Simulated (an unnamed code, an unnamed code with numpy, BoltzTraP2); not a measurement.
# Band extrema and thermoelectric coefficients of NaTlF2 (invented, alpha-NaFeO2 type), part 3 of 4

Wanted: the gap, valleys, effective masses and constant-relaxation-time transport of NaTlF2 (invented, alpha-NaFeO2 type).

unnamed code; DFT PBE, scalar-relativistic, plane waves, PAW.

So far, gap on the ground-state mesh (eV): step 2 (a first look on a coarse mesh) 2.07; step 3 (rough relaxation) 2.90; step 4 (relaxing the structure) 3.02; step 5 (tight relaxation) 3.01. The relaxed cell has a = 3.599, c = 18.714 Å (conventional setting).

## 7. Locating the extrema

An extremum need not lie on a mesh point. Small steps around each candidate give slope and curvature, and a Newton step moves towards the true extremum.

The input, input.yaml:

```yaml
crystal:
  lattice:
    - [1.7997222304, 1.0390701142, 6.2380792868]
    - [-1.7997222304, 1.0390701142, 6.2380792868]
    - [0.0, -2.0781402284, 6.2380792868]
  atoms:
    - { symbol: Na, position: [1.0, 0.0, 0.0] }
    - { symbol: Tl, position: [0.5, 0.5, 0.5] }
    - { symbol: F, position: [0.2659761071, 0.2659761071, 0.2659761071] }
    - { symbol: F, position: [0.7340238929, 0.7340238929, 0.7340238929] }
kpoints:
  mp_grid: { grid: [9, 9, 9] }
hamiltonian:
  xc: pbe
scf:
  occupations: { method: gaussian, width: 0.01 }
  n_extra_bands: 10
output:
  eigenvalues: true
  eigenstates:
    kpoints:
      - [0.055555556, 0.388888889, -0.222222222]
      - [0.071814023, 0.372630422, -0.222222222]
      - [0.064942386, 0.398275719, -0.240995883]
      - [0.11190959, 0.445242923, -0.165868188]
      - [0.073689519, 0.384029908, -0.235497205]
      - [0.060414537, 0.370754925, -0.208947239]
      - [0.106900348, 0.417240736, -0.182373903]
      - [0.027203708, 0.337544097, -0.262070542]
      - [0.102041367, 0.4353747, -0.195648885]
      - [0.022344727, 0.355678061, -0.275345525]
      - [0.039297088, 0.405147356, -0.222222222]
      - [0.046168725, 0.379502058, -0.203448561]
      - [-0.000798479, 0.332534855, -0.278576256]
      - [0.037421592, 0.39374787, -0.208947239]
      - [0.050696575, 0.407022853, -0.235497205]
      - [0.004210763, 0.360537042, -0.262070542]
      - [0.083907403, 0.440233681, -0.182373903]
      - [0.009069744, 0.342403078, -0.248795559]
      - [0.088766384, 0.422099717, -0.16909892]
checkpoint:
  read: start.run
  write: ck
  compress: false
  write_wavefunctions: false
  write_every: 100000
```

The run is started by

```
$ dft run input.yaml --threads 2 --pin off --max-ram 5120MiB --backend cpu --events-out ev --progress --plain --runs-dir out
```

Numbers of over 12 decimals in the logs are rounded to 6 here.

The log of the run:

```text
[...]
Crystal: 4 atoms, lattice volume = 69.993 Å³
Basis set: ecut = 420 eV, 1335 PW (Γ), FFT grids on a1−a3, a2−a3, a3
Bands: 28, of which v1, the nominal top of the filled ones, is band 18 counted from 1 (17 counted from 0)
Symmetry: 12 space group operations
[...]
k-points: 85 of 729
[...]
SCF iter   2: F=-14550.409666 eV  HF=-14550.409666 eV  |F-HF|=1.42e-9  |Δ(HF+E_count)|=   7.95e-9  Δρ=1.35e-6  dr2=4.32e-10  ethr=5.90e-12  ⟨swp⟩=4.7  Hψ=7949  notcnv=0
SCF 1 converged in 2 iterations: F = -14550.409666 eV  dr2 = 4.32e-10
[...]
SCF converged after 2 iterations
Free energy (F): -14550.409666 eV
[...]
Internal energy: -14550.409666 eV  (E = F + TS)
E sigma→0 (E₀):  -14550.409666 eV
Fermi energy:    5.268436 eV
[...]
--- Band table (eV; the first three rows and the last of 85) ---
  k-point 0: bands = [... 14 lower, 2.2072, 2.2691, 2.2691, 2.4690, 8.3650, 11.1006, 14.4863, 14.4863, ... 6 higher]
  k-point 1: bands = [... 14 lower, 2.1892, 2.2387, 2.2505, 2.8142, 8.5905, 11.2682, 12.9897, 14.1127, ... 6 higher]
  k-point 2: bands = [... 14 lower, 2.1449, 2.2018, 2.2276, 3.1810, 9.1951, 10.4160, 11.9749, 13.3241, ... 6 higher]
  k-point 84: bands = [... 14 lower, 2.1019, 2.2010, 2.3375, 3.3528, 7.6181, 12.9479, 13.9727, 14.1416, ... 6 higher]
```

Elapsed: 2.9 s, on 2 threads of Arm Neoverse V2, shared host; peak memory 0.39 GiB; 5.5 s of CPU time.

## 8. Locating the extrema

input.yaml, the sections that differ from step 7:

```yaml
output:
  eigenvalues: true
  eigenstates:
    kpoints:
      - [0.084745421, 0.431312371, -0.190324421]
      - [0.09016491, 0.425892882, -0.190324421]
      - [0.087874365, 0.434441314, -0.196582308]
      - [0.103530099, 0.450097049, -0.171539743]
      - [0.090790076, 0.42969271, -0.194749416]
      - [0.086365082, 0.425267716, -0.185899427]
      - [0.101860352, 0.440762986, -0.177041648]
      - [0.075294806, 0.41419744, -0.203607195]
      - [0.100240692, 0.446807641, -0.181466642]
      - [0.073675145, 0.420242095, -0.208032189]
      - [0.079325932, 0.43673186, -0.190324421]
      - [0.081616478, 0.428183427, -0.184066534]
      - [0.065960743, 0.412527693, -0.209109099]
      - [0.078700767, 0.432932031, -0.185899427]
      - [0.083125761, 0.437357025, -0.194749416]
      - [0.067630491, 0.421861755, -0.203607195]
      - [0.094196037, 0.448427301, -0.177041648]
      - [0.069250151, 0.4158171, -0.1991822]
      - [0.095815697, 0.442382647, -0.172616654]
# crystal, kpoints, hamiltonian, scf, checkpoint: as in step 7
```

The log of the run:

```text
[...]
Crystal: 4 atoms, lattice volume = 69.993 Å³
Basis set: ecut = 420 eV, 1335 PW (Γ), FFT grids on a1−a3, a2−a3, a3
Bands: 28, of which v1, the nominal top of the filled ones, is band 18 counted from 1 (17 counted from 0)
Symmetry: 12 space group operations
[...]
k-points: 85 of 729
[...]
--- Band table (eV; the first three rows and the last of 85) ---
  k-point 0: bands = [... 14 lower, 2.2072, 2.2691, 2.2691, 2.4690, 8.3650, 11.1006, 14.4863, 14.4863, ... 6 higher]
  k-point 1: bands = [... 14 lower, 2.1892, 2.2387, 2.2505, 2.8142, 8.5905, 11.2682, 12.9897, 14.1127, ... 6 higher]
  k-point 2: bands = [... 14 lower, 2.1449, 2.2018, 2.2276, 3.1810, 9.1951, 10.4160, 11.9749, 13.3241, ... 6 higher]
  k-point 84: bands = [... 14 lower, 2.1019, 2.2010, 2.3375, 3.3528, 7.6181, 12.9479, 13.9727, 14.1416, ... 6 higher]
[key lines of the parts left out:]
SCF converged after 2 iterations
Free energy (F): -14550.409666 eV
Fermi energy:    5.268436 eV
```

Wall time 2.9 s (2 threads); peak memory 0.39 GiB; 5.5 s of CPU time.

## 9. Effective masses

Central differences along 13 directions give the curvature at each extremum. Two step lengths are used, which the caption names.

input.yaml, the sections that differ from step 8:

```yaml
output:
  eigenvalues: true
  eigenstates:
    kpoints:
      - [0.0, -0.5, -0.5]
      - [0.002291478, -0.502291478, -0.5]
      - [0.001322985, -0.498677015, -0.50264597]
      - [0.007942569, -0.492057431, -0.492057431]
      - [0.002555811, -0.500684828, -0.501870984]
      - [0.000684828, -0.502555811, -0.498129016]
      - [0.007236564, -0.496004075, -0.494383755]
      - [-0.003995925, -0.507236564, -0.505616245]
      [... 204 more points cut here ...]
# crystal, kpoints, hamiltonian, scf, checkpoint: as in step 8
```

The log of the run:

```text
[...]
Crystal: 4 atoms, lattice volume = 69.993 Å³
Basis set: ecut = 420 eV, 1335 PW (Γ), FFT grids on a1−a3, a2−a3, a3
Bands: 28, of which v1, the nominal top of the filled ones, is band 18 counted from 1 (17 counted from 0)
Symmetry: 12 space group operations
[...]
k-points: 85 of 729
[...]
SCF iter   2: F=-14550.409666 eV  HF=-14550.409666 eV  |F-HF|=1.42e-9  |Δ(HF+E_count)|=   7.95e-9  Δρ=1.35e-6  dr2=4.32e-10  ethr=5.90e-12  ⟨swp⟩=4.7  Hψ=7949  notcnv=0
SCF 1 converged in 2 iterations: F = -14550.409666 eV  dr2 = 4.32e-10
[...]
SCF converged after 2 iterations
Free energy (F): -14550.409666 eV
[...]
Internal energy: -14550.409666 eV  (E = F + TS)
E sigma→0 (E₀):  -14550.409666 eV
Fermi energy:    5.268436 eV
[...]
--- Band table (eV; the first three rows and the last of 85) ---
  k-point 0: bands = [... 14 lower, 2.2072, 2.2691, 2.2691, 2.4690, 8.3650, 11.1006, 14.4863, 14.4863, ... 6 higher]
  k-point 1: bands = [... 14 lower, 2.1892, 2.2387, 2.2505, 2.8142, 8.5905, 11.2682, 12.9897, 14.1127, ... 6 higher]
  k-point 2: bands = [... 14 lower, 2.1449, 2.2018, 2.2276, 3.1810, 9.1951, 10.4160, 11.9749, 13.3241, ... 6 higher]
  k-point 84: bands = [... 14 lower, 2.1019, 2.2010, 2.3375, 3.3528, 7.6181, 12.9479, 13.9727, 14.1416, ... 6 higher]
```

Wall time 7.5 s (2 threads); peak memory 0.43 GiB.

This step gave:

* gap: 2.809 eV
* least direct gap at the extrema: 3.169 eV

Principal masses from central differences at 0.008 and 0.03 1/Å; none where several bands meet, where no mass tensor could be fitted or where the gap at the point is too small for a parabola. Band extrema:

| band | point | k1 | k2 | k3 | valleys in the zone | degeneracy | E - E_VBM (eV) | direct gap there (eV) | m1 (m_e) | m2 (m_e) | m3 (m_e) | DOS mass of one valley (m_e) | conductivity mass (m_e) | non-parabolicity (1/eV) |
| --- | --- | --- | --- | --- | --- | --- | --- | --- | --- | --- | --- | --- | --- | --- |
| conduction | F | 0 | -0.5 | -0.5 | 3 | 1 | 2.809 | 3.169 | 0.234 | 0.764 | 2.06 | 0.717 | 0.495 | - |
| conduction | T | -0.5 | -0.5 | -0.5 | 1 | 1 | 3.488 | 3.913 | 0.415 | 0.526 | 0.526 | 0.486 | 0.483 | - |
| valence | (0.11,0.46,-0.17) | 0.1052 | 0.4599 | -0.1664 | 12 | 1 | 0 | 3.864 | 1.33 | 2.52 | 32 | 4.75 | 2.55 | - |
| valence | T | -0.5 | -0.5 | -0.5 | 1 | 1 | -0.4242 | 3.913 | - | - | - | - | - | - |

Cartesian directions of the cell. Directional masses, by row:

| band | point | branch from the edge | offset from the edge (eV) | m along 100 (m_e) | m along 010 (m_e) | m along 001 (m_e) | m along 110 (m_e) | m along 101 (m_e) | m along 011 (m_e) | m along 111 (m_e) |
| --- | --- | --- | --- | --- | --- | --- | --- | --- | --- | --- |
| conduction | F | 1 | 0 | 0.284 | 0.488 | 2.02 | 0.246 | 0.46 | 0.735 | 0.328 |
| conduction | T | 1 | 0 | 0.526 | 0.526 | 0.415 | 0.526 | 0.464 | 0.464 | 0.483 |
| valence | (0.11,0.46,-0.17) | 1 | 0 | 1.92 | 2.19 | 4.99 | 2.56 | 1.55 | 4.34 | 2.23 |
| valence | T | 1 | 0 | - | - | 0.548 | - | 1.09 | 1.09 | 1.63 |

The refined gap is 2.809 eV, 204 meV under the value on the ground-state mesh, which misses an extremum. Spin–orbit coupling is left out, and with these heavy atoms it can move the edges and change the masses.

## 10. Boltzmann transport at constant relaxation time

The bands are interpolated by star functions and summed on a fine mesh. With rigid bands and one relaxation time τ, the Seebeck coefficient is free of τ and the conductivities scale with it.

This step: DFT PBE, scalar-relativistic, plane waves, PAW (unnamed code with numpy post-processing).

Numbers from this step:

```yaml
hole_density_of_states_mass_at_300_k: 9.85 m_e, all valleys
electron_density_of_states_mass_at_300_k: 1.47 m_e, all valleys; rough where light
gap_used: 2.809 eV
```

Rigid bands, constant relaxation time; rows that the mesh does not resolve are left out; y agrees with x. Transport, by row, the first 40 of 48 rows:

| T (K) | doping (cm^-3, + holes) | mu - E_VBM (eV) | S x (uV/K) | S z (uV/K) | sigma/tau x (1/(Ω m s)) | sigma/tau z (1/(Ω m s)) | kappa_e/tau x (W/(m K s)) | kappa_e/tau z (W/(m K s)) | S² sigma/tau x (W/(m K² s)) | S² sigma/tau z (W/(m K² s)) | R_H, B along z (cm³/C) | Lorenz number (1e-8 V²/K²) | conductivity mass (m_e) | minority/majority carriers | mean S with tau ~ 1/DOS (uV/K) |
| --- | --- | --- | --- | --- | --- | --- | --- | --- | --- | --- | --- | --- | --- | --- | --- |
| 300 | -1.00e21 | 3.011 | -61 | -9.3 | 7.33e19 | 5.13e18 | 4.98e14 | 3.11e13 | 2.73e11 | 4.44e8 | -0.00436 | 2.26 | 0.557 | 2.00e-51 | -41.9 |
| 300 | -3.00e20 | 2.905 | -111.8 | -79.9 | 2.18e19 | 2.77e18 | 1.48e14 | 1.48e13 | 2.72e11 | 1.77e10 | -0.0149 | 2.24 | 0.548 | 4.10e-49 | -67.1 |
| 300 | -1.00e20 | 2.847 | -177 | -154.4 | 7.30e18 | 1.07e18 | 4.75e13 | 5.46e12 | 2.29e11 | 2.56e10 | -0.0468 | 2.14 | 0.54 | 1.20e-47 | -122.9 |
| 300 | -3.00e19 | 2.804 | -266.6 | -247.8 | 2.21e18 | 3.40e17 | 1.39e13 | 1.67e12 | 1.57e11 | 2.09e10 | -0.161 | 2.06 | 0.533 | 2.00e-46 | -206.7 |
| 300 | -1.00e19 | 2.772 | -356.6 | -339 | 7.40e17 | 1.15e17 | 4.59e12 | 5.60e11 | 9.41e10 | 1.32e10 | -0.488 | 2.03 | 0.53 | 2.10e-45 | -294.6 |
| 300 | -3.00e18 | 2.74 | -458.7 | -441.5 | 2.22e17 | 3.47e16 | 1.37e12 | 1.68e11 | 4.68e10 | 6.77e9 | -1.63 | 2.02 | 0.529 | 2.50e-44 | -395.9 |
| 300 | -1.00e18 | 2.711 | -552.9 | -535.8 | 7.42e16 | 1.16e16 | 4.57e11 | 5.60e10 | 2.27e10 | 3.33e9 | -4.9 | 2.02 | 0.528 | 2.30e-43 | -489.8 |
| 300 | -1.00e17 | 2.651 | -751.1 | -734 | 7.42e15 | 1.16e15 | 4.56e10 | 5.60e9 | 4.19e9 | 6.25e8 | -49.1 | 2.02 | 0.528 | 2.30e-41 | -687.9 |
| 300 | 1.00e17 | 0.2315 | 942.9 | 959.2 | 1.21e15 | 5.39e14 | 5.08e9 | 2.67e9 | 1.08e9 | 4.96e8 | 52.4 | 1.44 | 2.86 | 2.30e-41 | 928.2 |
| 300 | 1.00e18 | 0.172 | 744.5 | 760.8 | 1.21e16 | 5.39e15 | 5.08e10 | 2.67e10 | 6.71e9 | 3.12e9 | 5.24 | 1.44 | 2.86 | 2.30e-43 | 729.8 |
| 300 | 3.00e18 | 0.1436 | 649.8 | 666.1 | 3.63e16 | 1.62e16 | 1.53e11 | 8.00e10 | 1.53e10 | 7.17e9 | 1.75 | 1.45 | 2.86 | 2.50e-44 | 635.1 |
| 300 | 1.00e19 | 0.1123 | 546.1 | 562.4 | 1.21e17 | 5.39e16 | 5.09e11 | 2.67e11 | 3.61e10 | 1.70e10 | 0.524 | 1.45 | 2.86 | 2.30e-45 | 531.4 |
| 300 | 3.00e19 | 0.0836 | 451.4 | 467.8 | 3.63e17 | 1.62e17 | 1.53e12 | 8.03e11 | 7.39e10 | 3.54e10 | 0.174 | 1.45 | 2.86 | 2.50e-46 | 436.8 |
| 300 | 1.00e20 | 0.0514 | 347.9 | 364.4 | 1.20e18 | 5.40e17 | 5.14e12 | 2.70e12 | 1.46e11 | 7.17e10 | 0.0522 | 1.47 | 2.87 | 2.10e-47 | 333.2 |
| 300 | 3.00e20 | 0.0199 | 253.7 | 270.8 | 3.58e18 | 1.62e18 | 1.57e13 | 8.29e12 | 2.31e11 | 1.19e11 | 0.0172 | 1.51 | 2.89 | 2.10e-48 | 239.1 |
| 300 | 1.00e21 | -0.0228 | 153.1 | 171.7 | 1.15e19 | 5.47e18 | 5.53e13 | 2.95e13 | 2.70e11 | 1.61e11 | 0.00492 | 1.64 | 2.97 | 1.20e-49 | 138.6 |
| 600 | -1.00e21 | 3.001 | -105.5 | -33.7 | 7.28e19 | 4.41e18 | 8.78e14 | 4.01e13 | 8.09e11 | 5.00e9 | -0.00435 | 2 | 0.564 | 1.10e-25 | -80.9 |
| 600 | -3.00e20 | 2.878 | -185.9 | -126.2 | 2.18e19 | 2.15e18 | 2.63e14 | 1.56e13 | 7.55e11 | 3.43e10 | -0.0148 | 1.97 | 0.553 | 3.90e-24 | -134.4 |
| 600 | -1.00e20 | 2.801 | -269.5 | -216.1 | 7.29e18 | 8.24e17 | 8.74e13 | 5.65e12 | 5.29e11 | 3.85e10 | -0.0451 | 1.95 | 0.549 | 5.20e-23 | -208.9 |
| 600 | -3.00e19 | 2.731 | -368.5 | -317.7 | 2.19e18 | 2.59e17 | 2.62e13 | 1.75e12 | 2.97e11 | 2.62e10 | -0.152 | 1.94 | 0.547 | 6.60e-22 | -304.3 |
| 600 | -1.00e19 | 2.672 | -461.7 | -411.7 | 7.30e17 | 8.76e16 | 8.72e12 | 5.87e11 | 1.56e11 | 1.48e10 | -0.457 | 1.94 | 0.546 | 6.20e-21 | -396.5 |
| 600 | -3.00e18 | 2.609 | -564.9 | -515.2 | 2.19e17 | 2.64e16 | 2.62e12 | 1.77e11 | 7.00e10 | 7.01e9 | -1.52 | 1.94 | 0.546 | 7.00e-20 | -499.3 |
| 600 | -1.00e18 | 2.552 | -659.5 | -609.8 | 7.31e16 | 8.81e15 | 8.72e11 | 5.89e10 | 3.18e10 | 3.28e9 | -4.57 | 1.94 | 0.546 | 6.40e-19 | -593.7 |
| 600 | -1.00e17 | 2.433 | -857.8 | -808.2 | 7.31e15 | 8.82e14 | 8.72e10 | 5.89e9 | 5.38e9 | 5.76e8 | -45.7 | 1.94 | 0.546 | 6.40e-17 | -792 |
| 600 | 1.00e17 | 0.5048 | 1001 | 1018 | 1.03e15 | 5.30e14 | 6.99e9 | 3.73e9 | 1.03e9 | 5.49e8 | 45.5 | 1.14 | 3.26 | 6.40e-17 | 988 |
| 600 | 1.00e18 | 0.3857 | 802.2 | 819.1 | 1.03e16 | 5.30e15 | 6.99e10 | 3.73e10 | 6.63e9 | 3.56e9 | 4.55 | 1.14 | 3.26 | 6.40e-19 | 789.6 |
| 600 | 3.00e18 | 0.3289 | 707.6 | 724.4 | 3.09e16 | 1.59e16 | 2.10e11 | 1.12e11 | 1.55e10 | 8.35e9 | 1.52 | 1.14 | 3.26 | 7.10e-20 | 694.9 |
| 600 | 1.00e19 | 0.2665 | 603.8 | 620.7 | 1.03e17 | 5.30e16 | 6.99e11 | 3.73e11 | 3.75e10 | 2.04e10 | 0.455 | 1.14 | 3.26 | 6.40e-21 | 591.2 |
| 600 | 3.00e19 | 0.2095 | 509.1 | 526 | 3.08e17 | 1.59e17 | 2.10e12 | 1.12e12 | 8.00e10 | 4.40e10 | 0.152 | 1.14 | 3.27 | 7.00e-22 | 496.5 |
| 600 | 1.00e20 | 0.1463 | 405.4 | 422.2 | 1.02e18 | 5.30e17 | 7.01e12 | 3.74e12 | 1.68e11 | 9.45e10 | 0.0453 | 1.15 | 3.28 | 6.20e-23 | 392.8 |
| 600 | 3.00e20 | 0.0868 | 310.8 | 327.4 | 3.05e18 | 1.59e18 | 2.11e13 | 1.12e13 | 2.94e11 | 1.70e11 | 0.0149 | 1.16 | 3.3 | 6.50e-24 | 298.4 |
| 600 | 1.00e21 | 0.015 | 207.3 | 223.1 | 9.82e18 | 5.27e18 | 7.07e13 | 3.76e13 | 4.22e11 | 2.62e11 | 0.00425 | 1.2 | 3.39 | 4.90e-25 | 195.7 |
| 900 | -1.00e21 | 2.983 | -137.8 | -57.2 | 7.19e19 | 3.72e18 | 1.19e15 | 4.22e13 | 1.37e12 | 1.22e10 | -0.00434 | 1.82 | 0.573 | 5.50e-17 | -112.8 |
| 900 | -3.00e20 | 2.837 | -230.2 | -156.5 | 2.17e19 | 1.67e18 | 3.51e14 | 1.46e13 | 1.15e12 | 4.08e10 | -0.0147 | 1.77 | 0.562 | 1.20e-15 | -185.7 |
| 900 | -1.00e20 | 2.736 | -320.1 | -249.8 | 7.25e18 | 6.25e17 | 1.17e14 | 5.09e12 | 7.43e11 | 3.90e10 | -0.0443 | 1.76 | 0.559 | 1.30e-14 | -268.2 |
| 900 | -3.00e19 | 2.637 | -421.9 | -353 | 2.18e18 | 1.95e17 | 3.51e13 | 1.55e12 | 3.88e11 | 2.43e10 | -0.148 | 1.75 | 0.557 | 1.60e-13 | -367.3 |
| 900 | -1.00e19 | 2.55 | -516 | -447.5 | 7.26e17 | 6.58e16 | 1.17e13 | 5.21e11 | 1.93e11 | 1.32e10 | -0.445 | 1.75 | 0.557 | 1.50e-12 | -460.5 |
| 900 | -3.00e18 | 2.456 | -619.5 | -551.2 | 2.18e17 | 1.98e16 | 3.51e12 | 1.57e11 | 8.36e10 | 6.03e9 | -1.49 | 1.75 | 0.557 | 1.70e-11 | -563.8 |
| 900 | -1.00e18 | 2.371 | -714.2 | -645.8 | 7.26e16 | 6.62e15 | 1.17e12 | 5.22e10 | 3.70e10 | 2.76e9 | -4.46 | 1.75 | 0.557 | 1.50e-10 | -658.3 |
| 900 | -1.00e17 | 2.192 | -912.6 | -844.2 | 7.26e15 | 6.62e14 | 1.17e11 | 5.22e9 | 6.05e9 | 4.72e8 | -44.6 | 1.75 | 0.557 | 1.50e-8 | -856.7 |

Mean of the diagonal. Seebeck coefficient against p-type doping:

| p-type doping (cm^-3) | 300 K (μV/K) | 600 K (μV/K) | 900 K (μV/K) |
| --- | --- | --- | --- |
| 1.0e17 | 948 | 1006 | 1031 |
| 1.0e18 | 750 | 808 | 833 |
| 3.0e18 | 655 | 713 | 738 |
| 1.0e19 | 552 | 609 | 634 |
| 3.0e19 | 457 | 515 | 540 |
| 1.0e20 | 353 | 411 | 436 |
| 3.0e20 | 259 | 316 | 341 |
| 1.0e21 | 159 | 213 | 236 |

The density of states has structure finer than the step of the table below, so its rows give means over 0.2 eV, whole bins alone (the curve runs from -1.5 to 4.3 eV). Peaks (eV: height): -0.44: 7.18, 3.86: 1.4.

The density of states by energy, zero at the valence-band maximum; means over each step:

energy (eV), density of states (states/eV/cell) and a bar:
```
     -1.4        1.9 ###############
     -1.2        0.0 
     -1.0        0.1 #
     -0.8        0.4 ###
     -0.6        1.0 ########
     -0.4        4.0 ##############################
     -0.2        3.3 #########################
      0.0        1.2 #########
      0.2        0.0 
      0.4        0.0 
      0.6        0.0 
      0.8        0.0 
      1.0        0.0 
      1.2        0.0 
      1.4        0.0 
      1.6        0.0 
      1.8        0.0 
      2.0        0.0 
      2.2        0.0 
      2.4        0.0 
      2.6        0.0 
      2.8        0.1 #
      3.0        0.5 ####
      3.2        0.7 #####
      3.4        0.7 #####
      3.6        0.9 #######
      3.8        1.1 #########
      4.0        0.9 #######
      4.2        0.7 ######
```

Settings: bands on 18×18×18 points, 3243 star functions (5 a point), sums on 120×120×120; no shift of the gap.

The thermal density-of-states mass of electrons, 1.5 mₑ, agrees with 1.5 mₑ from the curvature and the valley count.

(Continued in part 4 of 4.)

[Launcher and loader lines and one remark on files are left out of these logs.]

[Logs are printed without paths, hosts, clocks, repeated set-up lines and the standing remarks that a program may print on its own settings, such as how far it seeks lower states.]

[Hosts, paths, dates, database ids (printed as entryN), source tags and the programs' standing remarks are cut or masked in the printed files.]
